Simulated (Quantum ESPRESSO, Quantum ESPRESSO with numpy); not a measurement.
# Band extrema and thermoelectric coefficients of Al3GaN4 (ordered alloy, x = 0.25, cubic ordering, run in its primitive cell, cell built by hand), part 7 of 8

Wanted: the gap, valleys, effective masses and constant-relaxation-time transport of Al3GaN4 (ordered alloy, x = 0.25, cubic ordering, run in its primitive cell, cell built by hand).

Quantum ESPRESSO 7.5; DFT PBEsol, scalar-relativistic, plane waves, GBRV ultrasoft pseudopotentials.

So far. Step 4 (Ground state): At this level the gap is 3.31 eV on the k-mesh of the self-consistent run, which can miss the band edges. Step 6 (Bands along a path): The path shows a nearly direct (within 0.01 eV) gap of 3.30 eV (valence top between M and Γ, conduction bottom at Γ). The relaxed cell has a = 4.409 Å (conventional setting).

The structure was built from a prototype and need not be the compound's stable phase.

**9. Curvature at the band edges**

Central differences along 13 directions give the curvature at each extremum. Two step lengths are used, which the caption names.

Input file bands.in:

```
 &control
  verbosity = 'high'
    calculation='bands',
    prefix='x',
    outdir='./tmp',
    pseudo_dir='./pseudo',
 /
 &system
  nbnd = 38
    ibrav=0,
    nat=8,
    ntyp=3,
    ecutwfc=45.0,
    ecutrho=270.0,
    occupations='fixed',
 /
 &electrons
  diago_full_acc = .true.
  diago_thr_init = 1.0d-9
    conv_thr=1.0d-12,
    mixing_beta=0.7,
    electron_maxstep=100,
 /
ATOMIC_SPECIES
 Ga     69.7230  Ga.upf
 Al     26.9815  Al.upf
 N      14.0070  N.upf
CELL_PARAMETERS angstrom
     4.408518370    0.000000000    0.000000000
     0.000000000    4.408518370    0.000000000
     0.000000000    0.000000000    4.408518370
ATOMIC_POSITIONS crystal
 Ga     0.000000000   0.000000000   0.000000000
 Al     0.000000000   0.500000000   0.500000000
 Al     0.500000000   0.000000000   0.500000000
 Al     0.500000000   0.500000000   0.000000000
 N      0.255317350   0.255317350   0.255317350
 N      0.255317350   0.744682650   0.744682650
 N      0.744682650   0.255317350   0.744682650
 N      0.744682650   0.744682650   0.255317350
K_POINTS crystal
 159
   0.000000000  0.000000000  0.000000000 1
   0.005613100  0.000000000  0.000000000 1
   0.000000000  0.005613100  0.000000000 1
   0.000000000  0.000000000  0.005613100 1
   0.003969061  0.003969061  0.000000000 1
   0.003969061 -0.003969061  0.000000000 1
   0.003969061  0.000000000  0.003969061 1
   0.003969061  0.000000000 -0.003969061 1
      [... 151 more points cut here ...]
```

Command:

```bash
$ OMP_NUM_THREADS=1 mpirun -n 8 pw.x -nk 8 -in bands.in > bands.out
```

The program printed:

```text
[banner, memory and clock lines left out]
Program PWSCF v.7.5

     Atomic positions and unit cell read from directory:
     ./tmp/x.save/

     Message from routine setup:
     using ibrav=0 with symmetry is DISCOURAGED, use correct ibrav instead

     G-vector sticks info

     bravais-lattice index     =            0
     lattice parameter (alat)  =       8.3309  a.u.
     unit-cell volume          =     578.1953 (a.u.)^3
     number of atoms/cell      =            8
     number of atomic types    =            3
     number of electrons       =        48.00
     number of Kohn-Sham states=           38
     kinetic-energy cutoff     =      45.0000  Ry
     charge density cutoff     =     270.0000  Ry
     Exchange-correlation= SLA  PW   PSX  PSC
                           (   1   4  10   8   0   0   0)

     celldm(1)=   8.330892  celldm(2)=   0.000000  celldm(3)=   0.000000
     celldm(4)=   0.000000  celldm(5)=   0.000000  celldm(6)=   0.000000

     crystal axes: (cart. coord. in units of alat)
               a(1) = (   1.000000   0.000000   0.000000 )
               a(2) = (   0.000000   1.000000   0.000000 )
               a(3) = (   0.000000   0.000000   1.000000 )

     reciprocal axes: (cart. coord. in units 2 pi/alat)
               b(1) = (  1.000000  0.000000  0.000000 )
               b(2) = (  0.000000  1.000000  0.000000 )
               b(3) = (  0.000000  0.000000  1.000000 )

     PseudoPot. # 1 for Ga read from file:
     ./pseudo/Ga.upf
     Pseudo is Ultrasoft + core correction, Zval = 19.0
     Using radial grid of  871 points,  6 beta functions with:
                l(1) =   0
                l(2) =   0
                l(3) =   1
                l(4) =   1
                l(5) =   2
                l(6) =   2
     Q(r) pseudized with  8 coefficients,  rinner =    1.250   1.250   1.250
                                                       1.250   1.250

     PseudoPot. # 2 for Al read from file:
     ./pseudo/Al.upf
     Pseudo is Ultrasoft + core correction, Zval =  3.0
     Using radial grid of  893 points,  3 beta functions with:
                l(1) =   0
                l(2) =   1
                l(3) =   2
     Q(r) pseudized with  8 coefficients,  rinner =    0.900   0.900   0.900
                                                       0.900   0.900

     PseudoPot. # 3 for N  read from file:
     ./pseudo/N.upf
     Pseudo is Ultrasoft + core correction, Zval =  5.0
     Using radial grid of  729 points,  4 beta functions with:
                l(1) =   0
                l(2) =   0
                l(3) =   1
                l(4) =   1
     Q(r) pseudized with  8 coefficients,  rinner =    0.900   0.900   0.900

     atomic species   valence    mass     pseudopotential
     Ga               19.00    69.72300     Ga( 1.00)
     Al                3.00    26.98150     Al( 1.00)
     N                 5.00    14.00700     N ( 1.00)

     24 Sym. Ops. (no inversion) found

   Cartesian axes

     site n.     atom                  positions (alat units)
         1        Ga     tau(   1) = (   0.0000000   0.0000000   0.0000000  )
         2        Al     tau(   2) = (   0.0000000   0.5000000   0.5000000  )
         3        Al     tau(   3) = (   0.5000000   0.0000000   0.5000000  )
         4        Al     tau(   4) = (   0.5000000   0.5000000   0.0000000  )
         5        N      tau(   5) = (   0.2553173   0.2553173   0.2553173  )
         6        N      tau(   6) = (   0.2553173   0.7446827   0.7446827  )
         7        N      tau(   7) = (   0.7446827   0.2553173   0.7446827  )
         8        N      tau(   8) = (   0.7446827   0.7446827   0.2553173  )

   Crystallographic axes

     site n.     atom                  positions (cryst. coord.)
         1        Ga     tau(   1) = (  0.0000000  0.0000000  0.0000000  )
         2        Al     tau(   2) = (  0.0000000  0.5000000  0.5000000  )
         3        Al     tau(   3) = (  0.5000000  0.0000000  0.5000000  )
         4        Al     tau(   4) = (  0.5000000  0.5000000  0.0000000  )
         5        N      tau(   5) = (  0.2553173  0.2553173  0.2553173  )
         6        N      tau(   6) = (  0.2553173  0.7446827  0.7446827  )
         7        N      tau(   7) = (  0.7446827  0.2553173  0.7446827  )
         8        N      tau(   8) = (  0.7446827  0.7446827  0.2553173  )

     number of k points=   159
                       cart. coord. in units 2pi/alat
        k(    1) = (   0.0000000   0.0000000   0.0000000), wk =   0.0125786
        k(    2) = (   0.0056131   0.0000000   0.0000000), wk =   0.0125786
        k(    3) = (   0.0000000   0.0056131   0.0000000), wk =   0.0125786
        k(    4) = (   0.0000000   0.0000000   0.0056131), wk =   0.0125786
        k(    5) = (   0.0039691   0.0039691   0.0000000), wk =   0.0125786
        k(    6) = (   0.0039691  -0.0039691   0.0000000), wk =   0.0125786
        [...]

                       cryst. coord.
        k(    1) = (   0.0000000   0.0000000   0.0000000), wk =   0.0125786
        k(    2) = (   0.0056131   0.0000000   0.0000000), wk =   0.0125786
        k(    3) = (   0.0000000   0.0056131   0.0000000), wk =   0.0125786
        k(    4) = (   0.0000000   0.0000000   0.0056131), wk =   0.0125786
        k(    5) = (   0.0039691   0.0039691   0.0000000), wk =   0.0125786
        k(    6) = (   0.0039691  -0.0039691   0.0000000), wk =   0.0125786
        [...]

     Dense  grid:    43387 G-vectors     FFT dimensions: (  45,  45,  45)

     Smooth grid:    23583 G-vectors     FFT dimensions: (  36,  36,  36)

     Dynamical RAM for                 wfc:       1.71 MB

     Dynamical RAM for     wfc (w. buffer):       1.71 MB

     Dynamical RAM for           str. fact:       1.99 MB

     Dynamical RAM for           local pot:       0.00 MB

     Dynamical RAM for          nlocal pot:       3.46 MB

     Dynamical RAM for                qrad:       3.96 MB

     Dynamical RAM for          rho,v,vnew:       4.07 MB

     Dynamical RAM for           G-vectors:       2.66 MB

     Dynamical RAM for          h,s,v(r/c):       0.26 MB

     Dynamical RAM for          <psi|beta>:       0.04 MB

     Dynamical RAM for                 psi:       3.42 MB

     Dynamical RAM for                hpsi:       3.42 MB

     Dynamical RAM for                spsi:       3.42 MB

     Dynamical RAM for      wfcinit/wfcrot:       3.45 MB

     Dynamical RAM for           addusdens:      16.30 MB

     The potential is recalculated from file :
     ./tmp/x.save/charge-density

     Starting wfcs are   40 randomized atomic wfcs

     Band Structure Calculation
     Davidson diagonalization with overlap

     Computing kpt #:     1  of    20 on this pool

     Computing kpt #:     2  of    20 on this pool

     Computing kpt #:     3  of    20 on this pool

     Computing kpt #:     4  of    20 on this pool

     Computing kpt #:     5  of    20 on this pool

     Computing kpt #:     6  of    20 on this pool

     Computing kpt #:     7  of    20 on this pool

     Computing kpt #:     8  of    20 on this pool

     Computing kpt #:     9  of    20 on this pool

     Computing kpt #:    10  of    20 on this pool

     Computing kpt #:    11  of    20 on this pool

     Computing kpt #:    12  of    20 on this pool

     Computing kpt #:    13  of    20 on this pool

     Computing kpt #:    14  of    20 on this pool

     Computing kpt #:    15  of    20 on this pool

     Computing kpt #:    16  of    20 on this pool

     Computing kpt #:    17  of    20 on this pool

     Computing kpt #:    18  of    20 on this pool

     Computing kpt #:    19  of    20 on this pool

     Computing kpt #:    20  of    20 on this pool

     ethr =  1.00E-09,  avg # of iterations = 49.4

     End of band structure calculation

          k = 0.0000 0.0000 0.0000 (  2945 PWs)   bands (ev):

   -84.1644 -84.1644 -84.1644  -7.3825  -5.6031  -5.6031  -5.6031  -4.8200
    -4.8200  -3.8570  -3.8570  -3.8570   2.0155   2.8980   2.8980   5.7760
     5.7760   5.7760   5.7895   5.7895   5.7895   7.8116   7.8116   7.8116
    11.1191  11.1191  11.1191  11.2168  14.6976  16.2879  16.2879  19.5580
    19.5580  19.5580  20.7919  21.0969  21.0969  22.8440

          k = 0.0056 0.0000 0.0000 (  2945 PWs)   bands (ev):

   -84.1644 -84.1644 -84.1644  -7.3823  -5.6032  -5.6032  -5.6032  -4.8200
    -4.8200  -3.8573  -3.8570  -3.8570   2.0157   2.8981   2.8982   5.7756
     5.7759   5.7759   5.7892   5.7894   5.7894   7.8108   7.8115   7.8115
    11.1191  11.1198  11.1198  11.2181  14.6981  16.2882  16.2884  19.5574
    19.5582  19.5582  20.7916  21.0964  21.0966  22.8432

          k = 0.0000 0.0056 0.0000 (  2945 PWs)   bands (ev):

   -84.1644 -84.1644 -84.1644  -7.3823  -5.6032  -5.6032  -5.6032  -4.8200
    -4.8200  -3.8573  -3.8570  -3.8570   2.0157   2.8981   2.8982   5.7756
     5.7759   5.7759   5.7892   5.7894   5.7894   7.8108   7.8115   7.8115
    11.1191  11.1198  11.1198  11.2181  14.6981  16.2882  16.2884  19.5574
    19.5582  19.5582  20.7916  21.0964  21.0966  22.8432

          k = 0.0000 0.0000 0.0056 (  2945 PWs)   bands (ev):

   -84.1644 -84.1644 -84.1644  -7.3823  -5.6032  -5.6032  -5.6032  -4.8200
    -4.8200  -3.8573  -3.8570  -3.8570   2.0157   2.8981   2.8982   5.7756
     5.7759   5.7759   5.7892   5.7894   5.7894   7.8108   7.8115   7.8115
    11.1191  11.1198  11.1198  11.2181  14.6981  16.2882  16.2884  19.5574
    19.5582  19.5582  20.7916  21.0964  21.0966  22.8432

     [... levels at further points cut ...]
          k =-0.4676-0.5324-0.5324 (  2974 PWs)   bands (ev):

   -84.1646 -84.1646 -84.1644  -5.9687  -5.9551  -5.9551  -5.4112  -4.7822
    -4.7822  -4.1211  -4.1031  -4.1031   1.1702   1.7865   1.7865   1.8140
     7.0362   7.0362   7.0558   7.1743   7.1743   7.3453   7.4056   7.4056
    13.3014  14.6676  14.7176  14.7176  17.0058  17.2067  17.2067  17.3627
    18.4098  18.4098  18.5216  18.5366  18.6232  18.6232

     XML data file, pseudopotentials, collected wavefunctions
```

It took 29 s on 8 MPI ranks of Arm Neoverse V2, shared host; peak memory 0.08 GiB.

This step gave:

```yaml
gap: 3.304 eV
least_direct_gap_at_the_extrema: 3.307 eV
```

Principal masses from central differences at 0.008 and 0.03 1/Å; none where several bands meet, where no mass tensor could be fitted or where the gap at the point is too small for a parabola; 0.04 and 0.08 1/Å away from Γ, extrapolated to zero step, since the plane-wave count jumps with k. Band extrema:

```csv
band,point,k1,k2,k3,valleys in the zone,degeneracy,E - E_VBM (eV),direct gap there (eV),m1 (m_e),m2 (m_e),m3 (m_e),DOS mass of one valley (m_e),conductivity mass (m_e),non-parabolicity (1/eV)
conduction,Γ,0,0,0,1,3,3.304,3.307,-,-,-,-,-,-
valence,"(0,0.1,0.1)",0,0.1014,0.1014,12,1,0,3.635,0.417,1.4,12.6,1.94,0.94,-
valence,R,-0.5,-0.5,-0.5,1,3,-0.3994,5.828,-,-,-,-,-,-
```

Cartesian directions of the cell. Directional masses, by row:

| band | point | branch from the edge | offset from the edge (eV) | m along 100 (m_e) | m along 010 (m_e) | m along 001 (m_e) | m along 110 (m_e) | m along 101 (m_e) | m along 011 (m_e) | m along 111 (m_e) |
| --- | --- | --- | --- | --- | --- | --- | --- | --- | --- | --- |
| conduction | Γ | 1 | 0 | 2.57 | 2.57 | 2.57 | 0.908 | 0.908 | 0.908 | 0.751 |
| conduction | Γ | 2 | 0 | 0.329 | 0.329 | 0.329 | 0.434 | 0.434 | 0.434 | 0.392 |
| conduction | Γ | 3 | 0 | 0.329 | 0.329 | 0.329 | 0.329 | 0.329 | 0.329 | 0.392 |
| valence | (0,0.1,0.1) | 1 | 0 | 1.41 | 0.806 | 0.806 | 1.02 | 1.02 | 12.7 | 3.47 |
| valence | R | 1 | 0 | 1.7 | 1.7 | 1.7 | 2.9 | 2.9 | 2.9 | 2.35 |
| valence | R | 2 | 0 | 1.7 | 1.7 | 1.7 | 1.69 | 1.69 | 1.69 | 2.35 |
| valence | R | 3 | 0 | 0.385 | 0.385 | 0.385 | 0.351 | 0.351 | 0.351 | 0.341 |

The refined gap is 3.304 eV, 3 meV under the value on the ground-state mesh, which misses an extremum.

**10. Transport from the interpolated bands**

The bands are interpolated by star functions and summed on a fine mesh. With rigid bands and one relaxation time τ, the Seebeck coefficient is free of τ and the conductivities scale with it.

This step: DFT PBEsol, scalar-relativistic, plane waves, GBRV ultrasoft pseudopotentials (Quantum ESPRESSO with numpy post-processing).

Numbers from this step:

- hole density-of-states mass at 300 K: 7.53 m_e, all valleys
- electron density-of-states mass at 300 K: 1.03 m_e, all valleys; rough where light
- gap used: 3.304 eV

[end of part 7 of 8]

[Launcher and loader lines and one remark on files are left out of these logs.]

[Logs are printed without paths, hosts, clocks, repeated set-up lines and the standing remarks that a program may print on its own settings, such as how far it seeks lower states.]

[Hosts, paths, dates, database ids (printed as entryN), source tags and the programs' standing remarks are cut or masked in the printed files.]
